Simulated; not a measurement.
# AlGaAs2: gaps of superlattices, part 3 of 4

How does the period move the gap in AlGaAs2, and do the levels of theory agree on it?

PBEsol, HSE06 and G0W0, plane waves, PAW. Known limits of the many-body steps: not at the basis limit; no spin-orbit coupling; coarse k mesh.

So far. Step 12 (AlGaAs2, (GaAs)3(AlAs)3 along [001]: HSE06): The gap stands +0.89 eV against PBEsol, and the conduction bottom moves to (0.000, 0.000, 0.500). Step 13 (AlGaAs2, (GaAs)3(AlAs)3 along [001]: PBEsol+SOC): The gap stands −0.10 eV against PBEsol.

The structure was built from a prototype and need not be the compound's stable phase.

### Step 14. AlGaAs2, (GaAs)4(AlAs)4 along [001]: PBEsol

This step: DFT, PBEsol, plane waves, PAW.

File input.yaml:

```yaml
crystal:
  lattice:
    - [4.0118785225, 0.0, 0.0]
    - [0.0, 4.0119350278, 0.0]
    - [0.0, 0.0, 22.6165437111]
  atoms:
    - { symbol: Ga, position: [0.0, 0.0, 0.0315546965] }
    - { symbol: As, position: [0.5, 0.0, 0.0938715854] }
    - { symbol: Ga, position: [0.5, 0.5, 0.1561601934] }
    - { symbol: As, position: [0.0, 0.5, 0.2184744516] }
    - { symbol: Ga, position: [0.0, 0.0, 0.2807878426] }
    - { symbol: As, position: [0.5, 0.0, 0.3430783812] }
    - { symbol: Ga, position: [0.5, 0.5, 0.4053951285] }
    - { symbol: As, position: [0.0, 0.5, 0.4679348848] }
    - { symbol: Al, position: [0.0, 0.0, 0.5304173579] }
    - { symbol: As, position: [0.5, 0.0, 0.5930920996] }
    - { symbol: Al, position: [0.5, 0.5, 0.6557829735] }
    - { symbol: As, position: [0.0, 0.5, 0.7184768723] }
    - { symbol: Al, position: [0.0, 0.0, 0.7811693708] }
    - { symbol: As, position: [0.5, 0.0, 0.8438610855] }
    - { symbol: Al, position: [0.5, 0.5, 0.9065338597] }
    - { symbol: As, position: [0.0, 0.5, 0.9690166248] }
kpoints:
  mp_grid: { grid: [6, 6, 2] }
  band_path:
    path:
      - [[0.0, 0.0, 0.0], [0.5, 0.0, 0.0], [0.5, 0.5, 0.0], [0.0, 0.5, 0.0], [0.0, 0.0, 0.0], [0.0, 0.0, 0.5], [0.5, 0.0, 0.5], [0.5, 0.5, 0.5], [0.0, 0.5, 0.5], [0.0, 0.0, 0.5]]
      - [[0.5, 0.0, 0.0], [0.5, 0.0, 0.5]]
      - [[0.0, 0.5, 0.0], [0.0, 0.5, 0.5]]
      - [[0.5, 0.5, 0.0], [0.5, 0.5, 0.5]]
    npoints: 10
hamiltonian:
  xc: pbesol
scf:
  occupations: { method: fermi_dirac, width: 0.02 }
  n_extra_bands: 9
output:
  eigenvalues: true
  forces: true
  stress: true
  write_density: true
  write_potential: true
  elf: true
  volumetric_format: npy
```

On the command line:

```bash
> dft run input.yaml --threads 3 --pin off --max-ram 92160MiB --backend cuda --events-out ev --progress --plain --runs-dir out --devices 1 --max-vram 13GiB  # rebuilt from the run's record
```

Numbers of over 12 decimals in the logs are rounded to 6 here.

Output:

```text
[...]
GPUs: using 1 of 1 available (devices: 1).
[...]
GPU FFT provider: cuFFT
GPU libraries: cuBLAS 13.8.2, cuFFT 12.4.0, cuSOLVER 12.3.4
Crystal: 16 atoms, lattice volume = 364.022 Å³
Basis set: ecut = 420 eV, 7107 PW (Γ), exchange–correlation on 54×54×320 points (8 copies of the dense FFT grid, shifted against one another)
[...]
k-point 0: bands = [... 88 lower, 6.5244, 7.1164, 7.1416, 7.1417, 8.1612, 8.3489, 8.6051, 8.7342, ... 5 higher]
  k-point 1: bands = [... 88 lower, 6.7931, 6.7932, 7.0692, 7.0694, 8.3198, 8.5641, 8.6428, 8.8770, ... 5 higher]
  k-point 2: bands = [... 88 lower, 6.5379, 6.6957, 6.7502, 7.0510, 8.7859, 9.0538, 9.1331, 9.1754, ... 5 higher]
  k-point 31: bands = [... 88 lower, 4.5394, 4.5589, 4.5640, 4.5765, 8.5526, 8.6094, 8.8836, 8.9131, ... 5 higher]
[key lines of the parts left out:]
SCF converged after 8 iterations
Free energy (F): -55581.145888 eV
Fermi energy:    7.660114 eV
P = ⅓ Tr σ = 0.0030 GPa (0.030 kbar)
```

Run time: 17 s. Hardware: 1 × NVIDIA H100 80GB HBM3 (shared by 6 runs) with 3 threads of AMD EPYC 7R13 (Zen 3), shared host; peak memory 1.5 GiB; 29 s of CPU time.

Numbers from this step:

```
pressure             : 0.002996 GPa
gap                  : 1.019 eV
valence top at       : Γ
conduction bottom at : Γ
least direct gap     : 1.019 eV
```

The gap is direct, at Γ.

Electronic bands along the path, in eV, zero at the top of the highest nominally filled band:

| point | band 89 | band 90 | band 91 | band 92 | band 93 | band 94 | band 95 | band 96 |
| --- | --- | --- | --- | --- | --- | --- | --- | --- |
| Γ | -0.62 | -0.03 | 0.00 | 0.00 | 1.02 | 1.21 | 1.46 | 1.59 |
| halfway | -0.62 | -0.61 | -0.59 | -0.23 | 1.76 | 1.80 | 1.97 | 2.21 |
| X | -1.01 | -1.00 | -1.00 | -0.99 | 1.35 | 1.37 | 2.36 | 2.37 |
| halfway | -1.86 | -1.86 | -1.77 | -1.77 | 2.19 | 2.20 | 2.26 | 2.27 |
| S | -2.46 | -2.46 | -2.46 | -2.46 | 1.25 | 1.28 | 1.84 | 1.84 |
| halfway | -1.86 | -1.86 | -1.77 | -1.77 | 2.19 | 2.20 | 2.26 | 2.27 |
| Y | -1.01 | -1.00 | -1.00 | -0.99 | 1.35 | 1.37 | 2.36 | 2.37 |
| halfway | -0.62 | -0.61 | -0.59 | -0.23 | 1.76 | 1.80 | 1.97 | 2.21 |
| Γ | -0.62 | -0.03 | 0.00 | 0.00 | 1.02 | 1.21 | 1.46 | 1.59 |
| halfway | -0.45 | -0.23 | -0.03 | -0.03 | 1.16 | 1.25 | 1.47 | 1.63 |
| Z | -0.35 | -0.35 | -0.07 | -0.07 | 1.18 | 1.42 | 1.50 | 1.74 |
| halfway | -0.82 | -0.79 | -0.46 | -0.26 | 1.85 | 1.95 | 1.98 | 2.09 |
| U | -1.05 | -1.03 | -1.00 | -0.99 | 1.53 | 1.57 | 1.98 | 1.99 |
| halfway | -1.80 | -1.79 | -1.76 | -1.75 | 2.19 | 2.20 | 2.43 | 2.45 |
| R | -2.60 | -2.58 | -2.58 | -2.57 | 1.41 | 1.47 | 1.74 | 1.77 |
| halfway | -1.80 | -1.79 | -1.76 | -1.75 | 2.19 | 2.20 | 2.43 | 2.45 |
| T | -1.04 | -1.03 | -1.00 | -0.99 | 1.53 | 1.57 | 1.98 | 1.99 |
| halfway | -0.82 | -0.79 | -0.46 | -0.26 | 1.85 | 1.95 | 1.98 | 2.10 |
| Z | -0.35 | -0.35 | -0.07 | -0.07 | 1.18 | 1.42 | 1.50 | 1.74 |
| jump to X | -1.01 | -1.00 | -1.00 | -0.99 | 1.35 | 1.37 | 2.36 | 2.37 |
| halfway | -1.05 | -1.03 | -1.00 | -0.99 | 1.42 | 1.46 | 2.15 | 2.15 |
| U | -1.05 | -1.03 | -1.00 | -0.99 | 1.53 | 1.57 | 1.98 | 1.99 |
| jump to Y | -1.01 | -1.00 | -1.00 | -0.99 | 1.35 | 1.37 | 2.36 | 2.37 |
| halfway | -1.05 | -1.03 | -1.00 | -0.99 | 1.42 | 1.46 | 2.15 | 2.15 |
| T | -1.04 | -1.03 | -1.00 | -0.99 | 1.53 | 1.57 | 1.98 | 1.99 |
| jump to S | -2.46 | -2.46 | -2.46 | -2.46 | 1.25 | 1.28 | 1.84 | 1.84 |

The cell holds 16 atoms: 4 Ga, 8 As and 4 Al. Cell: a = 4.012 Å, b = 4.012 Å, c = 22.617 Å, α = 90.0°, β = 90.0°, γ = 90.0°. It derives from GaAs. Regions: GaAs, 8 atoms (4 Ga and 4 As); AlAs, 8 atoms (4 Al and 4 As). The structure's axis is c.

The structure was relaxed with PBEsol.

### Step 15. AlGaAs2, (GaAs)4(AlAs)4 along [001]: G0W0

This step: G0W0 on PBEsol, plane waves, PAW.

input.yaml, the sections that differ from step 14:

```yaml
kpoints:
  mp_grid: { grid: [4, 4, 2] }
scf:
  occupations: { method: fixed }
gw:
  n_empty_bands: 1086
  ecut_chi: 120.0
  qp_bands: [v4, c4]
  qp_kpoints: band_edges
  screening: { model: contour_deformation }
# crystal, hamiltonian: as in step 14
# output: removed
```

Output:

```text
[...]
GPUs: using 1 of 1 available (devices: 1).
[...]
GPU FFT provider: cuFFT
GPU libraries: cuBLAS 13.8.2, cuFFT 12.4.0, cuSOLVER 12.3.4
Crystal: 16 atoms, lattice volume = 364.022 Å³
Basis set: ecut = 420 eV, 7107 PW (Γ)
Bands: 111, of which v1, the nominal top of the filled ones, is band 92 counted from 1 (91 counted from 0)
Symmetry: 4 space group operations
k-points: 18 of 32
[...]
0    96      8.7438    -7.0228    -3.7958   -10.9271  0.7853     8.8524     8.8522  root
[...]
17    93      8.5507    -5.9127    -3.6751    -9.6817  0.7839     8.6447     8.6445  root
    17    94      8.6077    -5.9436    -3.6839    -9.7212  0.7837     8.7015     8.7014  root
    17    95      8.8919    -6.7254    -3.7069   -10.5074  0.7875     8.9670     8.9669  root
    17    96      8.9207    -6.6962    -3.7136   -10.4858  0.7868     8.9968     8.9967  root
[key lines of the parts left out:]
SCF converged after 8 iterations
Free energy (F): -55580.809239 eV
Fermi energy:    7.159445 eV
```

Wall time 5.4 min (1 × NVIDIA H100 80GB HBM3 (shared by 6 runs) with 3 threads); peak memory 7 GiB; 8.8 min of CPU time.

Numbers from this step:

| Quantity | Value |
| --- | --- |
| bands summed | 1178 |
| RPA ε∞ on this mesh (eigenvalues) | 12.93, 17.37, 17.37 |
| plane waves in the screening matrix | 1069 |
| G0W0 gap on the mesh | 1.752 eV |
| k of the valence top | 0, 0, 0 |
| k of the conduction bottom | 0, 0, -0.5 |
| starting gap on the mesh | 1.010 eV |
| least direct G0W0 gap on the computed points | 1.816 eV |

The gap on the mesh goes from 1.01 eV to 1.75 eV, a correction of +0.74 eV, though a band edge has moved to another state.

### Step 16. AlGaAs2, (GaAs)4(AlAs)4 along [001]: HSE06

This step: DFT, HSE06, plane waves, PAW.

Changes to input.yaml since step 15:

```diff
@@ -23,12 +23,20 @@
 kpoints:
-  mp_grid: { grid: [4, 4, 2] }
+  mp_grid: { grid: [4, 4, 1] }
+  band_path:
+    path:
+      - [0.0, 0.0, 0.0]
+      - [0.5, 0.0, 0.0]
+      - [0.5, 0.5, 0.0]
+      - [0.0, 0.5, 0.0]
+      - [0.0, 0.0, 0.5]
+      - [0.5, 0.0, 0.5]
+      - [0.5, 0.5, 0.5]
+      - [0.0, 0.5, 0.5]
+    npoints: 1
 hamiltonian:
-  xc: pbesol
+  xc: hse06
 scf:
   occupations: { method: fixed }
-gw:
-  n_empty_bands: 1086
-  ecut_chi: 120.0
-  qp_bands: [v4, c4]
-  qp_kpoints: band_edges
-  screening: { model: contour_deformation }
+  n_extra_bands: 9
+output:
+  eigenvalues: true
```

Output:

```text
[...]
GPUs: using 1 of 1 available (devices: 1).
[...]
GPU FFT provider: cuFFT
GPU libraries: cuBLAS 13.8.2, cuFFT 12.4.0, cuSOLVER 12.3.4
Crystal: 16 atoms, lattice volume = 364.022 Å³
Basis set: ecut = 420 eV, 7107 PW (Γ)
Bands: 101, of which v1, the nominal top of the filled ones, is band 92 counted from 1 (91 counted from 0)
Symmetry: 4 space group operations
k-points: 9 of 16
[...]
E sigma→0 (E₀):  -56151.386308 eV
Fermi energy:    6.835219 eV
[...]
--- Band table (eV; the first three rows and the last of 9) ---
  k-point 0: bands = [... 88 lower, 6.1799, 6.8331, 6.8351, 6.8352, 8.7286, 8.8685, 9.0457, 9.1776, ... 5 higher]
  k-point 1: bands = [... 88 lower, 6.1697, 6.2026, 6.2205, 6.5905, 9.4524, 9.5192, 9.6023, 9.8487, ... 5 higher]
  k-point 2: bands = [... 88 lower, 5.7585, 5.7621, 5.7642, 5.7648, 9.0312, 9.0573, 10.0665, 10.0784, ... 5 higher]
  k-point 8: bands = [... 88 lower, 4.1731, 4.1768, 4.1801, 4.1802, 8.8102, 8.8396, 9.4331, 9.4332, ... 5 higher]
[key lines of the parts left out:]
Free energy (F): -56151.386308 eV
```

Wall time 66 s (1 × NVIDIA H100 80GB HBM3 (shared by 6 runs) with 3 threads); peak memory 1.9 GiB.

Numbers from this step:

* gap: 1.893 eV
* valence top at: Γ
* conduction bottom at: Γ
* least direct gap: 1.893 eV

The gap stands +0.87 eV against PBEsol.

### Step 17. AlGaAs2, (GaAs)4(AlAs)4 along [001]: PBEsol+SOC

This step: DFT, PBEsol with spin-orbit coupling, plane waves, PAW.

Changes to input.yaml since step 16:

```diff
@@ -23,3 +23,3 @@
 kpoints:
-  mp_grid: { grid: [4, 4, 1] }
+  mp_grid: { grid: [6, 6, 2] }
   band_path:
@@ -36,7 +36,12 @@
 hamiltonian:
-  xc: hse06
+  xc: pbesol
 scf:
-  occupations: { method: fixed }
-  n_extra_bands: 9
+  occupations: { method: fermi_dirac, width: 0.02 }
+  n_extra_bands: 18
+magnetization:
+  noncollinear: true
+  spin_orbit: true
 output:
   eigenvalues: true
+  forces: true
+  stress: true
```

Output:

```text
[...]
GPUs: using 1 of 1 available (devices: 1).
[...]
GPU FFT provider: cuFFT
GPU libraries: cuBLAS 13.8.2, cuFFT 12.4.0, cuSOLVER 12.3.4
Crystal: 16 atoms, lattice volume = 364.022 Å³
Basis set: ecut = 420 eV, 7107 PW (Γ), exchange–correlation on 54×54×320 points (8 copies of the dense FFT grid, shifted against one another)
[...]
k-point 0: bands = [... 180 lower, 7.2271, 7.2271, 7.2461, 7.2461, 8.1630, 8.1630, 8.3486, 8.3486, ... 14 higher]
  k-point 1: bands = [... 180 lower, 7.0049, 7.0049, 7.1694, 7.1694, 8.3193, 8.3193, 8.5665, 8.5665, ... 14 higher]
  k-point 2: bands = [... 180 lower, 6.7634, 6.7694, 7.0705, 7.0740, 8.7814, 8.7896, 9.0503, 9.0580, ... 14 higher]
  k-point 31: bands = [... 180 lower, 4.6081, 4.6081, 4.6161, 4.6161, 8.5515, 8.5515, 8.6086, 8.6086, ... 14 higher]
[key lines of the parts left out:]
SCF converged after 10 iterations
Magnetization: |M| = 0.0000 μB,  M = (+0.0000, +0.0000, +0.0000) μB
Free energy (F): -55582.424385 eV
Fermi energy:    7.707987 eV
P = ⅓ Tr σ = -0.0020 GPa (-0.020 kbar)
```

Wall time 21 s (1 × NVIDIA H100 80GB HBM3 (shared by 6 runs) with 3 threads); peak memory 1.5 GiB; 40 s of CPU time.

This step gave:

```
pressure             : -0.001984 GPa
gap                  : 0.9168 eV
valence top at       : Γ
conduction bottom at : Γ
least direct gap     : 0.9168 eV
```

The gap stands −0.10 eV against PBEsol.

### Step 18. AlGaAs2, (GaAs)6(AlAs)6 along [001]: PBEsol

This step: DFT, PBEsol, plane waves, PAW.

File input.yaml:

```yaml
crystal:
  lattice:
    - [4.0116188033, 0.0, 0.0]
    - [0.0, 4.011633676, 0.0]
    - [0.0, 0.0, 33.9277027483]
  atoms:
    - { symbol: Ga, position: [0.0, 0.0, 0.0211749876] }
    - { symbol: As, position: [0.5, 0.0, 0.0627182764] }
    - { symbol: Ga, position: [0.5, 0.5, 0.1042460559] }
    - { symbol: As, position: [0.0, 0.5, 0.1457872286] }
    - { symbol: Ga, position: [0.0, 0.0, 0.187333534] }
    - { symbol: As, position: [0.5, 0.0, 0.2288788013] }
    - { symbol: Ga, position: [0.5, 0.5, 0.270423839] }
    - { symbol: As, position: [0.0, 0.5, 0.3119703057] }
    - { symbol: Ga, position: [0.0, 0.0, 0.3535113197] }
    - { symbol: As, position: [0.5, 0.0, 0.3950395134] }
    - { symbol: Ga, position: [0.5, 0.5, 0.4365828825] }
    - { symbol: As, position: [0.0, 0.5, 0.4782742975] }
    - { symbol: Al, position: [0.0, 0.0, 0.5199271283] }
    - { symbol: As, position: [0.5, 0.0, 0.5617091326] }
    - { symbol: Al, position: [0.5, 0.5, 0.603501562] }
    - { symbol: As, position: [0.0, 0.5, 0.6452984153] }
    - { symbol: Al, position: [0.0, 0.0, 0.6870879323] }
    - { symbol: As, position: [0.5, 0.0, 0.7288794014] }
    - { symbol: Al, position: [0.5, 0.5, 0.7706706768] }
    - { symbol: As, position: [0.0, 0.5, 0.8124604153] }
    - { symbol: Al, position: [0.0, 0.0, 0.8542570572] }
    - { symbol: As, position: [0.5, 0.0, 0.8960495688] }
    - { symbol: Al, position: [0.5, 0.5, 0.9378311232] }
    - { symbol: As, position: [0.0, 0.5, 0.9794839008] }
kpoints:
  mp_grid: { grid: [6, 6, 2] }
  band_path:
    path:
      - [[0.0, 0.0, 0.0], [0.5, 0.0, 0.0], [0.5, 0.5, 0.0], [0.0, 0.5, 0.0], [0.0, 0.0, 0.0], [0.0, 0.0, 0.5], [0.5, 0.0, 0.5], [0.5, 0.5, 0.5], [0.0, 0.5, 0.5], [0.0, 0.0, 0.5]]
      - [[0.5, 0.0, 0.0], [0.5, 0.0, 0.5]]
      - [[0.0, 0.5, 0.0], [0.0, 0.5, 0.5]]
      - [[0.5, 0.5, 0.0], [0.5, 0.5, 0.5]]
    npoints: 10
hamiltonian:
  xc: pbesol
scf:
  occupations: { method: fermi_dirac, width: 0.02 }
  n_extra_bands: 12
output:
  eigenvalues: true
  forces: true
  stress: true
  write_density: true
  write_potential: true
  elf: true
  volumetric_format: npy
```

Output:

```text
[...]
k-point 0: bands = [... 134 lower, 6.8337, 7.1334, 7.1930, 7.1930, 8.1330, 8.2842, 8.4708, 8.6684, ... 8 higher]
  k-point 1: bands = [... 134 lower, 6.9122, 6.9265, 7.1808, 7.1808, 8.2709, 8.2973, 8.5047, 8.6780, ... 8 higher]
  k-point 2: bands = [... 134 lower, 6.8009, 6.8132, 6.8557, 7.0982, 8.7619, 8.9347, 9.0142, 9.0267, ... 8 higher]
  k-point 19: bands = [... 134 lower, 4.6189, 4.6229, 4.6302, 4.6354, 8.3901, 8.4184, 8.7132, 8.7153, ... 8 higher]
[key lines of the parts left out:]
SCF converged after 9 iterations
Free energy (F): -83371.729050 eV
Fermi energy:    7.674631 eV
P = ⅓ Tr σ = 0.0074 GPa (0.074 kbar)
```

Wall time 21 s (1 × NVIDIA H100 80GB HBM3 (shared by 6 runs) with 3 threads); peak memory 1.7 GiB; 48 s of CPU time.

This step gave:

```
pressure             : 0.007369 GPa
gap                  : 0.9400 eV
valence top at       : Γ
conduction bottom at : Γ
least direct gap     : 0.9400 eV
```

The gap is direct, at Γ.

The electronic bands at the labelled points (eV, zero at the top of the highest nominally filled band):

| point | band 135 | band 136 | band 137 | band 138 | band 139 | band 140 | band 141 | band 142 |
| --- | --- | --- | --- | --- | --- | --- | --- | --- |
| Γ | -0.36 | -0.06 | 0.00 | 0.00 | 0.94 | 1.09 | 1.28 | 1.48 |
| halfway | -0.69 | -0.57 | -0.46 | -0.24 | 1.68 | 1.78 | 1.87 | 1.98 |
| X | -1.05 | -1.05 | -1.03 | -1.03 | 1.25 | 1.28 | 1.88 | 1.89 |
| halfway | -1.84 | -1.83 | -1.80 | -1.80 | 2.12 | 2.13 | 2.18 | 2.20 |
| S | -2.51 | -2.51 | -2.51 | -2.51 | 1.16 | 1.18 | 1.72 | 1.76 |
| halfway | -1.84 | -1.83 | -1.80 | -1.80 | 2.12 | 2.13 | 2.18 | 2.20 |
| Y | -1.05 | -1.05 | -1.03 | -1.03 | 1.25 | 1.28 | 1.88 | 1.89 |
| halfway | -0.69 | -0.57 | -0.46 | -0.24 | 1.68 | 1.78 | 1.87 | 1.98 |
| Γ | -0.36 | -0.06 | 0.00 | 0.00 | 0.94 | 1.09 | 1.28 | 1.48 |
| halfway | -0.31 | -0.15 | -0.01 | -0.01 | 1.01 | 1.09 | 1.29 | 1.48 |
| Z | -0.28 | -0.27 | -0.01 | -0.01 | 1.08 | 1.10 | 1.31 | 1.49 |
| halfway | -0.64 | -0.62 | -0.43 | -0.24 | 1.64 | 1.76 | 1.88 | 1.97 |
| U | -1.07 | -1.06 | -1.03 | -1.03 | 1.30 | 1.33 | 1.71 | 1.71 |
| halfway | -1.84 | -1.84 | -1.80 | -1.80 | 2.12 | 2.13 | 2.22 | 2.22 |
| R | -2.57 | -2.57 | -2.56 | -2.56 | 1.20 | 1.23 | 1.52 | 1.52 |
| halfway | -1.84 | -1.84 | -1.80 | -1.80 | 2.12 | 2.13 | 2.22 | 2.22 |
| T | -1.07 | -1.06 | -1.03 | -1.03 | 1.30 | 1.33 | 1.71 | 1.71 |
| halfway | -0.64 | -0.62 | -0.43 | -0.24 | 1.64 | 1.76 | 1.88 | 1.97 |
| Z | -0.28 | -0.27 | -0.01 | -0.01 | 1.08 | 1.10 | 1.31 | 1.49 |
| jump to X | -1.05 | -1.05 | -1.03 | -1.03 | 1.25 | 1.28 | 1.88 | 1.89 |
| halfway | -1.07 | -1.06 | -1.03 | -1.03 | 1.28 | 1.30 | 1.78 | 1.79 |
| U | -1.07 | -1.06 | -1.03 | -1.03 | 1.30 | 1.33 | 1.71 | 1.71 |
| jump to Y | -1.05 | -1.05 | -1.03 | -1.03 | 1.25 | 1.28 | 1.88 | 1.89 |
| halfway | -1.07 | -1.06 | -1.03 | -1.03 | 1.28 | 1.30 | 1.78 | 1.79 |
| T | -1.07 | -1.06 | -1.03 | -1.03 | 1.30 | 1.33 | 1.71 | 1.71 |
| jump to S | -2.51 | -2.51 | -2.51 | -2.51 | 1.16 | 1.18 | 1.72 | 1.76 |

The cell holds 24 atoms: 6 Ga, 12 As and 6 Al. Its edges and angles: a = 4.012 Å, b = 4.012 Å, c = 33.928 Å, α = 90.0°, β = 90.0°, γ = 90.0°. It derives from GaAs. Regions: GaAs, 12 atoms (6 Ga and 6 As); AlAs, 12 atoms (6 Al and 6 As). The structure's axis is c.

The structure was relaxed with PBEsol.

### Step 19. AlGaAs2, (GaAs)6(AlAs)6 along [001]: G0W0

This step: G0W0 on PBEsol, plane waves, PAW.

input.yaml, the sections that differ from step 18:

```yaml
kpoints:
  mp_grid: { grid: [4, 4, 1] }
scf:
  occupations: { method: fixed }
gw:
  n_empty_bands: 1629
  ecut_chi: 120.0
  qp_bands: [v4, c4]
  qp_kpoints: band_edges
  screening: { model: contour_deformation }
# crystal, hamiltonian: as in step 18
# output: removed
```

Output:

```text
[...]
GPUs: using 1 of 1 available (devices: 1).
[...]
GPU FFT provider: cuFFT
GPU libraries: cuBLAS 13.8.2, cuFFT 12.4.0, cuSOLVER 12.3.4
Crystal: 24 atoms, lattice volume = 546.003 Å³
Basis set: ecut = 420 eV, 10617 PW (Γ)
Bands: 166, of which v1, the nominal top of the filled ones, is band 138 counted from 1 (137 counted from 0)
Symmetry: 8 space group operations
[...]
k-points: 6 of 16
[...]
0   142      8.6806    -6.8522    -3.8021   -10.7323  0.7810     8.7587     8.7585  root
[...]
5   139      8.3489    -5.8271    -3.6459    -9.5604  0.7821     8.4365     8.4363  root
     5   140      8.3725    -5.8578    -3.6479    -9.5921  0.7821     8.4591     8.4589  root
     5   141      8.9157    -6.2470    -3.7646   -10.0963  0.7763     9.0004     9.0002  root
     5   142      8.9543    -6.3177    -3.7698   -10.1708  0.7767     9.0378     9.0375  root
[key lines of the parts left out:]
SCF converged after 8 iterations
Free energy (F): -83371.220486 eV
Fermi energy:    7.215206 eV
```

Run time: 2.9 min. Hardware: 1 × NVIDIA H100 80GB HBM3 (shared by 6 runs) with 3 threads; peak memory 6.1 GiB.

Numbers from this step:

- bands summed: 1767
- RPA ε∞ on this mesh (eigenvalues): 13.75, 18.91, 18.91
- plane waves in the screening matrix: 1609
- G0W0 gap on the mesh: 1.663 eV
- k of the valence top: 0, 0, 0
- k of the conduction bottom: 0, 0, 0
- starting gap on the mesh: 0.9283 eV
- least direct G0W0 gap on the computed points: 1.663 eV

The gap on the mesh goes from 0.93 eV to 1.66 eV, a correction of +0.73 eV, though a band edge has moved to another state.

(Continued in part 4 of 4.)

[Paths, hosts, dates, memory and timing lines, banners, echoed tables and standing remarks are left out of the program output.]

[Logs are printed without paths, hosts, clocks, repeated set-up lines and the standing remarks that a program may print on its own settings, such as how far it seeks lower states.]

[Runs of the session that timed out or met a known fault of the program may be left out.]

[Cells called generated may have been cut or substituted from an entry of the Crystallography Open Database or the Materials Project.]

[Hosts, paths, dates, database ids (printed as entryN), source tags and the programs' standing remarks are cut or masked in the printed files.]
